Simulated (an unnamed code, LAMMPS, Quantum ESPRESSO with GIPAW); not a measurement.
# What 29Si NMR sees in a model hydrous aluminosilicate glass

The model is a hydrous aluminosilicate glass of 37 atoms, Si4Al4H10O19, relaxed by DFT.

```xyz
37
Lattice="7.3992 -0.0492 -0.0038 -0.0492 7.2261 -0.1615 -0.0038 -0.1615 7.3063" Properties=species:S:1:pos:R:3 pbc="T T T"
Si    3.3471    5.2966    4.4509
Si    1.7660    5.5023    6.9357
Si    3.9463    2.2261    1.4968
Si    6.0606    4.2390    1.9614
Al    4.1207    2.3512    5.5430
Al    0.6946    1.8458    1.8489
Al    5.6568    0.1254    3.3379
Al    1.0971    2.5254    6.1352
H     7.6811    0.3764    7.1169
H     5.1142    4.3269    7.2385
H     2.1983    3.9576    2.9911
H     3.9143    0.0015    1.6227
H     2.4528    0.6500    5.3680
H     0.1058    3.4896    4.2116
H     6.1883    1.9955    4.7138
H     2.2914    5.7843    1.8514
H     6.8658    5.6126    7.1117
H     7.4202    5.6032    3.0622
O     1.7694    3.9049    6.9260
O     4.0955    4.0232    5.0883
O     4.3288    2.4874   -0.0371
O     2.6020    6.1634    5.6805
O     4.6025    0.6975    1.8477
O     7.2568    2.9600    5.0155
O     2.4851    6.2586    1.0034
O     4.7597    3.3507    2.3919
O    -0.1534    0.7363    2.8342
O     2.4252    2.2031    2.0132
O     4.2171    6.3622    3.6720
O     6.4438    5.5104    3.0003
O     2.4618    1.6436    5.3114
O     0.2552    6.1451    6.7269
O     0.4655    1.5627    0.0517
O     2.0827    4.8267    3.4370
O     7.4113    3.4102    1.9791
O     5.6810    5.0119    0.5406
O     5.3443    1.3941    4.6644
```

Atoms are numbered through the whole cell, in this order.

```
atom  surroundings          further  mean bond (Å)  bridge angle (°)
 Si1            Q3  next 2 Al, 1 Si          1.639               146
 Si2            Q2  next 1 Al, 1 Si          1.640               134
 Si3            Q4  next 3 Al, 1 Si          1.640               142
 Si4            Q3  next 2 Al, 1 Si          1.641               134
```

Q: Estimate the NMR parameters of these atoms (PBE; GIPAW shieldings, PAW field gradients).

Reference lines, from the same functional and files: 29Si: δ = (307.6 − σ) / 1.246, zero at TMS, fitted to 11 measured sites in Al2Si2O5(OH)4, Al2SiO5, BaSiO3, Li2Si2O5, LiAlSi2O6, Mg3Si4O10(OH)2, Na2Si2O5, SiO2 and SrLi2SiO4 and others, with a scatter of 1.4 ppm (standard error over the points kept). Those crystals were relaxed in atoms and cell by the unnamed code on the PAW set used for this model (soft_1). The σ that goes into the line is σ_iso plus the shape term of a spherical sample, 7.6 ppm here. No line is used for 1H: its fit to 5 measured sites scatters by 1.0 ppm, over our bar. The silicon line rests on four-coordinate oxides alone.

σ_iso holds no macroscopic shape term. These nuclei have spin ½ and no quadrupolar coupling.

```
atom  σ_iso (ppm)  span (ppm)  δ_iso (ppm)
 Si1        413.6        86.9        -91.2
 Si2        400.6        34.4        -80.8
 Si3        415.8        89.2        -93.0
 Si4        402.0        60.8        -81.8
```

The mean 29Si shift falls with the number of bridging anions, by 6 ppm per bridge from Q2 to Q4, the order on which Qn assignments rest, though with so few atoms angles weigh in as well. The shares of structural units belong to this one small cell, cooled at 10 K/ps, and are not those of a real glass. The protons were placed by hand on the quenched network, so some sit on bridging oxygens, where a real glass might have hydrolysed the bridge. The k mesh (2×2×2, shifted) is coarse and was not converged for this cell. The reference line of 29Si has a scatter of 1.4 ppm.

Wall times in the study that this comes from, which may hold more runs than are used here (PBE, Al4Si4H10O19, 37 atoms, k-mesh 2×2×2), on shared hosts:

| program | run | cutoff | hardware | wall time |
| --- | --- | --- | --- | --- |
| unnamed code | SCF and fields at the nuclei | 420 eV | 4 threads of Arm Neoverse V1 | 13 s |

Each time is that of one step. Some steps read the files of earlier runs, which need not all be listed here.

[Logs are printed without paths, hosts, clocks, repeated set-up lines and the standing remarks that a program may print on its own settings, such as how far it seeks lower states.]

[Hosts, paths, dates, database ids (printed as entryN), source tags and the programs' standing remarks are cut or masked in the printed files.]

[Where a shifted k mesh is named, it is that of the shielding runs; field gradients and relaxations by the unnamed code can have run on the unshifted mesh.]

[This study's Quantum ESPRESSO runs used a patched development version (8.0dev).]
